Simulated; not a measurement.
Computed results, one entry a study.

### Al22Cr5 (Cr on 19 % of the Al sites, one arrangement): core-level shifts

The structure is orthorhombic, space group Fmm2 (No. 42). The conventional cell has a = 11.706 Å, b = 11.851 Å, c = 11.885 Å, α = 90.00°, β = 90.00°, γ = 90.00°. Al has 2 Cr at 2.73 to 2.77 Å and 10 Al at 2.74 to 2.88 Å nearest. Nearest to Al lie 2 Cr at 2.70 to 2.72 Å and 10 Al at 2.76 to 2.95 Å. Al has 2 Cr at 2.70 to 2.72 Å and 10 Al at 2.78 to 2.86 Å nearest. Nearest to Al lie 8 Al at 2.68 to 2.95 Å and 4 Cr at 2.70 to 2.82 Å. Nearest to Al lie 10 Al at 2.73 to 2.88 Å and 2 Cr at 2.75 Å. Cr has 11 Al at 2.70 to 2.83 Å and 1 Cr at 2.98 Å nearest. It derives from Al. Farther neighbours are not listed.

```
method                                                       : DFT, r2SCAN, plane-wave PAW, default files, scalar-relativistic
program                                                      : unnamed code
settings of one run                                          : cutoff 500 eV, 4×4×4 k-mesh, Fermi-Dirac occupations, smearing width 0.08 eV, collinear spin, photon energies (21.2, 150, 1486.7, 5414.7, 8047.8) eV, gaussian fwhm 0.6 eV, lorentzian fwhm at zero 0.05 eV, lorentzian slope 0.05 eV per eV, sample temperature 300 K, light unpolarised, analyser angle 54.7 deg from the beam (unpolarised) or the polarisation (linear), emission gaussian fwhm 0.2 eV, DOS method Gaussian, paw, PAW set soft 2, starting moments on Cr, summing to 15 μB
cost                                                         : 3 runs, 1.6 h in all on 4 threads of Intel Xeon at 2.50GHz (Skylake/Cascade Lake), shared host (the runs of this entry)
notes                                                        : In doubt: warnings of the run leave room for a lower electronic state (in some of the runs), so energies may not be the lowest and differences between runs may mislead; the core-hole state may not be the lowest (in some of the runs), which bears on core levels. The run is spin-polarised, with a total moment of 13.97 μB a cell (absolute 17.95). The program’s warnings: moment headroom below auto, other magnetic order and stability check not made. r²SCAN tends to overstate moments in itinerant metals.
spread of the Al level over the listed sites                 : 0.14 eV
spread of the Cr level over the listed sites                 : 0.29 eV
strongest listed peak within 13 eV of the zero, at 1486.7 eV : 1.6 eV binding, mostly Cr 3d
strongest listed peak within 13 eV of the zero, at 21.2 eV   : 1.8 eV binding, mostly Cr 3d
Cr 3d centre of the filled part                              : -2.22 eV (5.2 states an atom)
```

Over the listed sites the core levels spread as follows: Al 0.14 eV and Cr 0.29 eV. Among the sites run, the most bound Cr 2p level is that of Cr20, bonded to 12 Al; the least bound, 0.29 eV shallower, that of Cr9, bonded to 10 Al and 2 Cr.

[Logs are printed without paths, hosts, clocks, repeated set-up lines and the standing remarks that a program may print on its own settings, such as how far it seeks lower states.]

[Hosts, paths, dates, database ids (printed as entryN), source tags and the programs' standing remarks are cut or masked in the printed files.]

[Maps of the electrostatic potential energy from the program leave out the sawtooth potential of an applied field or a dipole correction, so their vacuum need not be flat; work functions include it.]
